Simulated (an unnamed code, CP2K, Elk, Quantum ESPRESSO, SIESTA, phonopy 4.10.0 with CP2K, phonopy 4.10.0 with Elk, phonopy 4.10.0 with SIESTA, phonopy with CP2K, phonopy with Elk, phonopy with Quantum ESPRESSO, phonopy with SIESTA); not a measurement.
# BiP (Fm-3m): zone-centre modes from displaced atoms, part 2 of 2

Aim: the zone-centre modes of BiP (Fm-3m) from the forces on displaced atoms, in more than one program.

Quantum ESPRESSO 7.5; DFT LDA, scalar-relativistic, plane waves, JTH PAW pseudopotentials (first level; the others are named where they enter).

So far, highest optical zone-centre mode (no LO-TO term) (cm⁻¹): step 5 (from forces to phonons, Quantum ESPRESSO LDA (own cell)) -153.

The structure was built from a prototype and need not be the compound's stable phase.

## 8. Force constants by phonopy, SIESTA LDA TZP (own cell)

Level of this step: DFT LDA, numerical atomic orbitals (TZP), PseudoDojo norm-conserving pseudopotentials converted to PSML (phonopy 4.10.0 with SIESTA).

Input file phonons.py:

```python
import numpy as np
import phonopy

ph = phonopy.load('phonopy_disp.yaml', produce_fc=False, is_nac=False)
f = np.load('forces.npy')
ph.forces = f - f.mean(axis=1, keepdims=True)
ph.produce_force_constants()
ph.symmetrize_force_constants()
ph.run_qpoints([[0, 0, 0]])
print('THz', np.round(ph.qpoints.frequencies[0], 3))
ph.set_irreps([0, 0, 0], degeneracy_tolerance=0.05)
ph.show_irreps()
```

Launch:

```bash
python phonons.py
```

Output:

```text
THz [-4.645 -4.645 -4.645 -0.     0.     0.   ]

-------------------------------
  Irreducible representations
-------------------------------
q-point: [0. 0. 0.]
Point group: m-3m
Point group at q-point: m-3m

Original rotation matrices:

     1         2         3         4         5         6
 --------  --------  --------  --------  --------  --------
  1  0  0  -1  0  0   1  1  1  -1 -1 -1   0  1  0   0 -1  0
  0  1  0   0 -1  0   0  0 -1   0  0  1   1  0  0  -1  0  0
  0  0  1   0  0 -1  -1  0  0   1  0  0  -1 -1 -1   1  1  1

     7         8         9        10        11        12
 --------  --------  --------  --------  --------  --------
  0  0 -1   0  0  1  -1 -1 -1   1  1  1   0 -1  0   0  1  0
  1  1  1  -1 -1 -1   0  0  1   0  0 -1  -1  0  0   1  0  0
  0 -1  0   0  1  0   0  1  0   0 -1  0   0  0 -1   0  0  1

    13        14        15        16        17        18
 --------  --------  --------  --------  --------  --------
  0  0  1   0  0 -1  -1  0  0   1  0  0   0  0  1   0  0 -1
 -1 -1 -1   1  1  1   0 -1  0   0  1  0   1  0  0  -1  0  0
  1  0  0  -1  0  0   1  1  1  -1 -1 -1   0  1  0   0 -1  0

    19        20        21        22        23        24
 --------  --------  --------  --------  --------  --------
 -1  0  0   1  0  0  -1 -1 -1   1  1  1   0 -1  0   0  1  0
  1  1  1  -1 -1 -1   0  1  0   0 -1  0   0  0 -1   0  0  1
  0  0 -1   0  0  1   1  0  0  -1  0  0   1  1  1  -1 -1 -1

    25        26        27        28        29        30
 --------  --------  --------  --------  --------  --------
  0  1  0   0 -1  0   0  0 -1   0  0  1   1  0  0  -1  0  0
 -1 -1 -1   1  1  1   0 -1  0   0  1  0   0  0  1   0  0 -1
  0  0  1   0  0 -1  -1  0  0   1  0  0  -1 -1 -1   1  1  1

    31        32        33        34        35        36
 --------  --------  --------  --------  --------  --------
  1  1  1  -1 -1 -1   0  1  0   0 -1  0   0  0 -1   0  0  1
[...]
37        38        39        40        41        42
 --------  --------  --------  --------  --------  --------
[...]
43        44        45        46        47        48
 --------  --------  --------  --------  --------  --------
[...]
Transformation matrix:

 0.000  0.500  0.500
 0.500 -0.000  0.500
 0.500  0.500  0.000

Rotation matrices after transformation matrix:

     E         i        C4        S4       C4^2       sgh
 --------  --------  --------  --------  --------  --------
[...]
C4        S4       C4^2       sgh       C2        sgd
 --------  --------  --------  --------  --------  --------
[...]
C4^2       sgh       C2        sgd       C3        S6
 --------  --------  --------  --------  --------  --------
[...]
C2        sgd       C3        S6        C4        S4
 --------  --------  --------  --------  --------  --------
[...]
C3        S6        C2        sgd       C3        S6
 --------  --------  --------  --------  --------  --------
[...]
C4        S4        C3        S6        C4        S4
 --------  --------  --------  --------  --------  --------
[...]
0  1  0   0 -1  0   0  0  1   0  0 -1   0  0  1   0  0 -1
  1  0  0  -1  0  0   1  0  0  -1  0  0   0 -1  0   0  1  0

    C3        S6        C2        sgd       C3        S6
 --------  --------  --------  --------  --------  --------
  0 -1  0   0  1  0  -1  0  0   1  0  0   0 -1  0   0  1  0
  0  0  1   0  0 -1   0  0  1   0  0 -1   0  0 -1   0  0  1
 -1  0  0   1  0  0   0  1  0   0 -1  0   1  0  0  -1  0  0

    C2        sgd       C3        S6        C4        S4
 --------  --------  --------  --------  --------  --------
 -1  0  0   1  0  0   0  1  0   0 -1  0   1  0  0  -1  0  0
  0  0 -1   0  0  1   0  0 -1   0  0  1   0  0 -1   0  0  1
  0 -1  0   0  1  0  -1  0  0   1  0  0   0  1  0   0 -1  0

Character table:

  1 (  -4.645): T1u
    ( 3,   0.0) ( 3, 180.0) ( 1,   0.0) ( 1, 180.0) ( 1, 180.0) ( 1,   0.0)
    ( 1,   0.0) ( 1, 180.0) ( 1, 180.0) ( 1,   0.0) ( 1, 180.0) ( 1,   0.0)
    ( 1, 180.0) ( 1,   0.0) ( 1, 180.0) ( 1,   0.0) ( 0,   0.0) ( 0,   0.0)
    ( 1, 180.0) ( 1,   0.0) ( 0,   0.0) ( 0,   0.0) ( 1,   0.0) ( 1, 180.0)
    ( 0,   0.0) ( 0,   0.0) ( 1, 180.0) ( 1,   0.0) ( 0,   0.0) ( 0,   0.0)
    ( 1,   0.0) ( 1, 180.0) ( 0,   0.0) ( 0,   0.0) ( 1,   0.0) ( 1, 180.0)
    ( 0,   0.0) ( 0,   0.0) ( 1, 180.0) ( 1,   0.0) ( 0,   0.0) ( 0,   0.0)
    ( 1, 180.0) ( 1,   0.0) ( 0,   0.0) ( 0,   0.0) ( 1,   0.0) ( 1, 180.0)

  4 (  -0.000): T1u
    ( 3,   0.0) ( 3, 180.0) ( 1,   0.0) ( 1, 180.0) ( 1, 180.0) ( 1,   0.0)
    ( 1,   0.0) ( 1, 180.0) ( 1, 180.0) ( 1,   0.0) ( 1, 180.0) ( 1,   0.0)
    ( 1, 180.0) ( 1,   0.0) ( 1, 180.0) ( 1,   0.0) ( 0,   0.0) ( 0,   0.0)
    ( 1, 180.0) ( 1,   0.0) ( 0,   0.0) ( 0,   0.0) ( 1,   0.0) ( 1, 180.0)
    ( 0,   0.0) ( 0,   0.0) ( 1, 180.0) ( 1,   0.0) ( 0,   0.0) ( 0,   0.0)
    ( 1,   0.0) ( 1, 180.0) ( 0,   0.0) ( 0,   0.0) ( 1,   0.0) ( 1, 180.0)
    ( 0,   0.0) ( 0,   0.0) ( 1, 180.0) ( 1,   0.0) ( 0,   0.0) ( 0,   0.0)
    ( 1, 180.0) ( 1,   0.0) ( 0,   0.0) ( 0,   0.0) ( 1,   0.0) ( 1, 180.0)
```

Worked out from the results:

| Quantity | Value |
| --- | --- |
| highest optical zone-centre mode (no LO-TO term) | -154.9 cm⁻¹ |
| lowest optical zone-centre mode | -154.9 cm⁻¹ |

No LO-TO term; unit eigenvectors of the mass-weighted matrix. The modes at Γ (shares of kinetic energy by element, %) (negative means imaginary):

```
mode  frequency (cm⁻¹)  symmetry  Bi %  P %
   1            -154.9       T1u    13   87
   2            -154.9       T1u    13   87
   3            -154.9       T1u    13   87
   4               0.0       T1u    87   13
   5               0.0       T1u    87   13
   6               0.0       T1u    87   13
```

The highest optical mode goes from 152.7i cm⁻¹ in the first level to 154.9i cm⁻¹, in a cell 1.4 % larger, which alone would push it that way.

## 9. The two compared: Quantum ESPRESSO LDA JTH PAW 40 (own cell) and SIESTA LDA TZP (own cell)

Modes are matched by rank at each shared wavevector, so modes of unlike symmetry can be paired where their order differs.

Worked out from the results:

| Quantity | Value |
| --- | --- |
| root-mean-square difference | 2.23 cm⁻¹ |
| largest difference | 2.23 cm⁻¹ |

Mode numbers are those of the first run; the acoustic modes at Γ are left out. Frequencies side by side, by row:

| q (reciprocal lattice) | mode | Quantum ESPRESSO LDA JTH PAW 40 (own cell) (cm⁻¹) | SIESTA LDA TZP (own cell) (cm⁻¹) |
| --- | --- | --- | --- |
| 0 0 0 | 1 | -152.7 | -154.9 |
| 0 0 0 | 2 | -152.7 | -154.9 |
| 0 0 0 | 3 | -152.7 | -154.9 |

The largest difference on the solved modes is 2.2 cm⁻¹, 1.5 % of the first level's largest frequency in size.

## 10. Forces on displaced atoms, CP2K LDA DZVP-MOLOPT-SR-GTH

Gaussian orbitals (DZVP-MOLOPT-SR-GTH) carry the states and a plane-wave grid the density; both limit the forces.

This step: DFT LDA, Gaussian and plane waves, DZVP-MOLOPT-SR-GTH basis, GTH pseudopotentials (CP2K 2026.2).

Input file forces.py:

```python
import os
import numpy as np
from ase.io import read, write
from ase.units import Rydberg
from ase.calculators.cp2k import CP2K
from glob import glob

INP = '''&FORCE_EVAL
 &DFT
  &XC
   &XC_FUNCTIONAL PADE
   &END
  &END
  &MGRID
   REL_CUTOFF 60
  &END
  &QS
   EPS_DEFAULT 1E-12
  &END
  &KPOINTS
   SCHEME MONKHORST-PACK 12 12 12
   GAMMA_CENTERED T
  &END
  &SCF
   EPS_SCF 2E-8
   SCF_GUESS ATOMIC
   ADDED_MOS 8
   &DIAGONALIZATION
   &END
   &MIXING
    METHOD BROYDEN_MIXING
    ALPHA 0.2
    NBUFFER 10
   &END
   &SMEAR
    METHOD FERMI_DIRAC
    ELECTRONIC_TEMPERATURE 1160
   &END
  &END
 &END
&END'''

def calculator(label):
    return CP2K(command='mpirun -n 2 cp2k.psmp -s', label=label, xc=None, basis_set='DZVP-MOLOPT-SR-GTH', basis_set_file='BASIS_MOLOPT',
                potential_file='GTH_POTENTIALS', pseudo_potential='GTH-PADE', cutoff=800 * Rydberg, max_scf=200,
                stress_tensor=False, print_level='MEDIUM', inp=INP)

forces = []
for name in sorted(glob('POSCAR-*')):
    atoms = read(name, format='vasp')
    atoms.calc = calculator(name.replace('POSCAR', 'disp'))
    forces.append(atoms.get_forces())
    print(name, 'energy', round(atoms.get_potential_energy(), 6), 'eV  largest force', round(float(abs(forces[-1]).max()), 5), 'eV/A', flush=True)
    atoms.calc.close()
np.save('forces.npy', np.array(forces))
```

Input file POSCAR:

```
Bi P 
 1.0000000000000000
     0.0000000000000000    2.8624963999999986    2.8624963999999999
     2.8624963999999999    0.0000000000000000    2.8624963999999995
     2.8624963999999999    2.8624963999999991    0.0000000000000000
 Bi  P  
   1   1
Direct
  0.0000000000000000  0.0000000000000000  0.0000000000000000
  0.4999999999999999  0.5000000000000000  0.4999999999999999
```

Input file displace.py:

```python
import phonopy
from phonopy.interface.calculator import read_crystal_structure, write_supercells_with_displacements

cell, info = read_crystal_structure('POSCAR', interface_mode='vasp')
ph = phonopy.Phonopy(cell, supercell_matrix=[1, 1, 1], primitive_matrix='P')
ph.generate_displacements(distance=0.02)
write_supercells_with_displacements('vasp', ph.supercell, ph.supercells_with_displacements)
ph.save('phonopy_disp.yaml')
print(len(ph.supercells_with_displacements), 'displaced supercells of', len(ph.supercell), 'atoms')
```

Launch:

```bash
python displace.py
python forces.py
```

Output:

```text
POSCAR-001 energy -332.600745 eV  largest force 0.04202 eV/A
POSCAR-002 energy -332.600745 eV  largest force 0.04202 eV/A
```

Hardware: 2 MPI ranks of AMD EPYC 9B45 (Zen 5), shared host.

Worked out from the results:

```
net force left over, by displaced cell : 0, 0 eV/Å
```

The largest force component is 0.042 eV/Å.

## 11. Force constants by phonopy, CP2K LDA DZVP-MOLOPT-SR-GTH

phonons.py is that of step 8.

Launch:

```bash
python phonons.py
```

Output:

```text
THz [-5.189 -5.189 -5.189 -0.    -0.     0.   ]

-------------------------------
  Irreducible representations
-------------------------------
q-point: [0. 0. 0.]
Point group: m-3m
Point group at q-point: m-3m

Original rotation matrices:

     1         2         3         4         5         6
 --------  --------  --------  --------  --------  --------
  1  0  0  -1  0  0   1  1  1  -1 -1 -1   0  1  0   0 -1  0
  0  1  0   0 -1  0   0  0 -1   0  0  1   1  0  0  -1  0  0
  0  0  1   0  0 -1  -1  0  0   1  0  0  -1 -1 -1   1  1  1

     7         8         9        10        11        12
 --------  --------  --------  --------  --------  --------
[...]
13        14        15        16        17        18
 --------  --------  --------  --------  --------  --------
[...]
37        38        39        40        41        42
[...]
43        44        45        46        47        48
[...]
Transformation matrix:

 0.000  0.500  0.500
 0.500  0.000  0.500
 0.500  0.500  0.000

[...]
C4        S4       C4^2       sgh       C2        sgd
[...]
C4^2       sgh       C2        sgd       C3        S6
[...]
C2        sgd       C3        S6        C4        S4
[...]
C3        S6        C2        sgd       C3        S6
[...]
C4        S4        C3        S6        C4        S4
[...]
C3        S6        C2        sgd       C3        S6
 --------  --------  --------  --------  --------  --------
[...]
C2        sgd       C3        S6        C4        S4
 --------  --------  --------  --------  --------  --------
[...]
0  0 -1   0  0  1   0  0 -1   0  0  1   0  0 -1   0  0  1
  0 -1  0   0  1  0  -1  0  0   1  0  0   0  1  0   0 -1  0

Character table:

  1 (  -5.189): T1u
    ( 3,   0.0) ( 3, 180.0) ( 1,   0.0) ( 1, 180.0) ( 1, 180.0) ( 1,   0.0)
    ( 1,   0.0) ( 1, 180.0) ( 1, 180.0) ( 1,   0.0) ( 1, 180.0) ( 1,   0.0)
    ( 1, 180.0) ( 1,   0.0) ( 1, 180.0) ( 1,   0.0) ( 0,   0.0) ( 0,   0.0)
[...]
4 (  -0.000): T1u
[...]
( 0,   0.0) ( 0,   0.0) ( 1, 180.0) ( 1,   0.0) ( 0,   0.0) ( 0,   0.0)
    ( 1, 180.0) ( 1,   0.0) ( 0,   0.0) ( 0,   0.0) ( 1,   0.0) ( 1, 180.0)
```

Numbers from this step:

- highest optical zone-centre mode (no LO-TO term): -173.1 cm⁻¹
- lowest optical zone-centre mode: -173.1 cm⁻¹

No LO-TO term; unit eigenvectors of the mass-weighted matrix. Modes at Γ, with each element's share of the kinetic energy (negative means imaginary):

| mode | frequency (cm⁻¹) | symmetry | Bi % | P % |
| --- | --- | --- | --- | --- |
| 1 | -173.1 | T1u | 13 | 87 |
| 2 | -173.1 | T1u | 13 | 87 |
| 3 | -173.1 | T1u | 13 | 87 |
| 4 | 0.0 | T1u | 87 | 13 |
| 5 | 0.0 | T1u | 87 | 13 |
| 6 | 0.0 | T1u | 87 | 13 |

The highest optical mode goes from 153i cm⁻¹ in the first level to 173i cm⁻¹ in the same cell.

## 12. The two compared: Quantum ESPRESSO LDA JTH PAW 40 (own cell) and CP2K LDA DZVP-MOLOPT-SR-GTH 800

Numbers from this step:

| Property | Result |
| --- | --- |
| root-mean-square difference | 20.36 cm⁻¹ |
| largest difference | 20.36 cm⁻¹ |

Optical modes, paired by symmetry label. Frequencies side by side, by row:

| q (reciprocal lattice) | mode | Quantum ESPRESSO LDA JTH PAW 40 (own cell) (cm⁻¹) | CP2K LDA DZVP-MOLOPT-SR-GTH 800 (cm⁻¹) |
| --- | --- | --- | --- |
| 0 0 0 | 1 | -152.7 | -173.1 |
| 0 0 0 | 2 | -152.7 | -173.1 |
| 0 0 0 | 3 | -152.7 | -173.1 |

The largest difference on the solved modes is 20.4 cm⁻¹, 13 % of the first level's largest frequency in size, on a mode that goes from 153i to 173i cm⁻¹.

## 13. Forces on displaced atoms, Elk LDA

An all-electron basis needs no pseudopotential; its forces carry a basis error. Each shift is made both ways, which removes forces left at rest.

This step: DFT LDA, all-electron LAPW, scalar-relativistic valence (Elk 11.2.3 (patched)).

Input file forces.py:

```python
import os
import numpy as np
from ase.io import read, write
from ase.calculators.elk import ELK, ElkProfile
from glob import glob

def calculator(label):
    return ELK(profile=ElkProfile(command='elk', sppath=os.path.abspath('species') + '/'), directory=label, tasks=[0], xctype=3, ngridk=np.array((12, 12, 12)),
               rgkmax=8.0, gmaxvr=14.0, lmaxo=8, lmaxapw=10, stype=3, swidth=0.00367, epspot=1e-8, epsengy=1e-6, maxscl=200, mixtype=3, nempty=6)

forces = []
for name in sorted(glob('POSCAR-*')):
    atoms = read(name, format='vasp')
    atoms.calc = calculator(name.replace('POSCAR', 'disp'))
    forces.append(atoms.get_forces())
    print(name, 'energy', round(atoms.get_potential_energy(), 6), 'eV  largest force', round(float(abs(forces[-1]).max()), 5), 'eV/A', flush=True)
np.save('forces.npy', np.array(forces))
```

POSCAR is that of step 10.

displace.py, as its differences from that of step 10:

```diff
@@ -5,3 +5,3 @@
 ph = phonopy.Phonopy(cell, supercell_matrix=[1, 1, 1], primitive_matrix='P')
-ph.generate_displacements(distance=0.02)
+ph.generate_displacements(distance=0.03, is_plusminus=True)
 write_supercells_with_displacements('vasp', ph.supercell, ph.supercells_with_displacements)
```

Launch:

```bash
python displace.py
OMP_NUM_THREADS=2 python forces.py
```

Output:

```text
POSCAR-001 energy -596230.181865 eV  largest force 0.04257 eV/A
POSCAR-002 energy -596230.181839 eV  largest force 0.04218 eV/A
POSCAR-003 energy -596230.181839 eV  largest force 0.04218 eV/A
POSCAR-004 energy -596230.181865 eV  largest force 0.04257 eV/A
```

Numbers from this step:

```
net force left over, by displaced cell : 0, 0, 0, 0 eV/Å
```

The largest force component is 0.043 eV/Å.

## 14. Force constants by phonopy, Elk LDA

phonons.py is that of step 11.

Launch:

```bash
python phonons.py
```

Output:

```text
THz [-4.254 -4.254 -4.254 -0.     0.     0.   ]

-------------------------------
  Irreducible representations
-------------------------------
q-point: [0. 0. 0.]
Point group: m-3m
Point group at q-point: m-3m

Original rotation matrices:

     1         2         3         4         5         6
 --------  --------  --------  --------  --------  --------
  1  0  0  -1  0  0   1  1  1  -1 -1 -1   0  1  0   0 -1  0
  0  1  0   0 -1  0   0  0 -1   0  0  1   1  0  0  -1  0  0
  0  0  1   0  0 -1  -1  0  0   1  0  0  -1 -1 -1   1  1  1

     7         8         9        10        11        12
 --------  --------  --------  --------  --------  --------
[...]
13        14        15        16        17        18
 --------  --------  --------  --------  --------  --------
[...]
37        38        39        40        41        42
[...]
43        44        45        46        47        48
[...]
Transformation matrix:

 0.000  0.500  0.500
 0.500  0.000  0.500
 0.500  0.500  0.000

[...]
C4        S4       C4^2       sgh       C2        sgd
[...]
C4^2       sgh       C2        sgd       C3        S6
[...]
C2        sgd       C3        S6        C4        S4
[...]
C3        S6        C2        sgd       C3        S6
[...]
C4        S4        C3        S6        C4        S4
[...]
C3        S6        C2        sgd       C3        S6
 --------  --------  --------  --------  --------  --------
[...]
C2        sgd       C3        S6        C4        S4
 --------  --------  --------  --------  --------  --------
[...]
0  0 -1   0  0  1   0  0 -1   0  0  1   0  0 -1   0  0  1
  0 -1  0   0  1  0  -1  0  0   1  0  0   0  1  0   0 -1  0

Character table:

  1 (  -4.254): T1u
    ( 3,   0.0) ( 3, 180.0) ( 1,   0.0) ( 1, 180.0) ( 1, 180.0) ( 1,   0.0)
    ( 1,   0.0) ( 1, 180.0) ( 1, 180.0) ( 1,   0.0) ( 1, 180.0) ( 1,   0.0)
    ( 1, 180.0) ( 1,   0.0) ( 1, 180.0) ( 1,   0.0) ( 0,   0.0) ( 0,   0.0)
[...]
4 (  -0.000): T1u
[...]
( 0,   0.0) ( 0,   0.0) ( 1, 180.0) ( 1,   0.0) ( 0,   0.0) ( 0,   0.0)
    ( 1, 180.0) ( 1,   0.0) ( 0,   0.0) ( 0,   0.0) ( 1,   0.0) ( 1, 180.0)
```

Worked out from the results:

| Quantity | Value |
| --- | --- |
| highest optical zone-centre mode (no LO-TO term) | -141.9 cm⁻¹ |
| lowest optical zone-centre mode | -141.9 cm⁻¹ |

No LO-TO term; unit eigenvectors of the mass-weighted matrix. The modes at Γ (shares of kinetic energy by element, %) (negative means imaginary):

```csv
mode,frequency (cm⁻¹),symmetry,Bi %,P %
1,-141.9,T1u,13,87
2,-141.9,T1u,13,87
3,-141.9,T1u,13,87
4,0.0,T1u,87,13
5,0.0,T1u,87,13
6,0.0,T1u,87,13
```

The highest optical mode goes from 153i cm⁻¹ in the first level to 142i cm⁻¹ in the same cell.

## 15. Side by side: Quantum ESPRESSO LDA JTH PAW 40 (own cell) and Elk LDA

Worked out from the results:

| Property | Result |
| --- | --- |
| root-mean-square difference | 10.82 cm⁻¹ |
| largest difference | 10.82 cm⁻¹ |

Optical modes, paired by symmetry label. Frequencies side by side, by row:

```csv
q (reciprocal lattice),mode,Quantum ESPRESSO LDA JTH PAW 40 (own cell) (cm⁻¹),Elk LDA (cm⁻¹)
0 0 0,1,-152.7,-141.9
0 0 0,2,-152.7,-141.9
0 0 0,3,-152.7,-141.9
```

The largest difference on the solved modes is 10.8 cm⁻¹, 7.1 % of the first level's largest frequency in size, on a mode that goes from 153i to 142i cm⁻¹.

## 16. The ladder

Results are set side by side.

Optical modes at the zone centre, no LO-TO term. Levels:

```csv
level,volume (Å³/atom),highest (cm⁻¹),median (cm⁻¹),lowest optical (cm⁻¹),imaginary modes
Quantum ESPRESSO LDA JTH PAW 40 (own cell),23.45,-152.7,-152.7,-152.7,3
SIESTA LDA TZP (own cell),23.78,-154.9,-154.9,-154.9,3
CP2K LDA DZVP-MOLOPT-SR-GTH 800,23.45,-173.1,-173.1,-173.1,3
Elk LDA,23.45,-141.9,-141.9,-141.9,3
```

The highest mode spans -173.1 to -141.9 cm⁻¹ over the rows.

## 17. What came out

```
space group after relaxation                                                : Fm-3m
highest and lowest optical mode, Quantum ESPRESSO LDA JTH PAW 40 (own cell) : -153 and -153 cm⁻¹
highest and lowest optical mode, SIESTA LDA TZP (own cell)                  : -155 and -155 cm⁻¹
highest and lowest optical mode, CP2K LDA DZVP-MOLOPT-SR-GTH 800            : -173 and -173 cm⁻¹
highest and lowest optical mode, Elk LDA                                    : -142 and -142 cm⁻¹
highest optical zone-centre mode (no LO-TO term) (first level)              : -152.7 cm⁻¹
```

What this shows: With Quantum ESPRESSO LDA the optical modes of BiP at the zone centre lie at 153i cm⁻¹, so the structure is a saddle point at this level. Without the LO-TO term the highest polar mode is the transverse one. In the first level's cell, Elk LDA misses Quantum ESPRESSO LDA JTH PAW 40 by 7.1 %, and CP2K LDA DZVP-MOLOPT-SR-GTH 800, the farthest, misses it by 13 % of its largest frequency in size (root mean square). Each in its own relaxed cell, SIESTA LDA TZP misses Quantum ESPRESSO LDA JTH PAW 40 by 1.5 % of its largest frequency in size (root mean square). Of the further levels SIESTA LDA TZP (own cell) and Elk LDA stand closest, 8.5 % apart by the same measure. Elk is the one all-electron program here; Quantum ESPRESSO LDA JTH PAW 40 (own cell) comes nearest to it, within 7.1 %. Imaginary modes count as negative numbers here; near zero a small change of the force constants moves a frequency far, so these shares overstate differences in soft modes and another measure could rank the levels otherwise. Where modes are paired by rank, a crossing of modes can hide larger changes than these shares show. Every level has imaginary modes at the zone centre, so this structure is a saddle point. No LO-TO term was added to the displaced-cell results, so polar modes near Γ lack their splitting. These are harmonic frequencies at zero temperature: anharmonic shifts and linewidths and thermal expansion are left out. Spin-orbit coupling is left out, which can matter for the heavy elements here. The unnamed code's run uses PAW files made for PBE under another functional. The structure is a hypothetical one, built on a prototype. The electrons are smeared by 0.0999611 and 0.1 eV in the forces, which acts like an electron temperature; in a metal or semimetal, modes can move by several per cent with it and with the k mesh.

[Host names and launcher messages were left out of these logs when they were recorded.]

[Logs are printed without paths, hosts, clocks, repeated set-up lines and the standing remarks that a program may print on its own settings, such as how far it seeks lower states.]

[Hosts, paths, dates, database ids (printed as entryN), source tags and the programs' standing remarks are cut or masked in the printed files.]
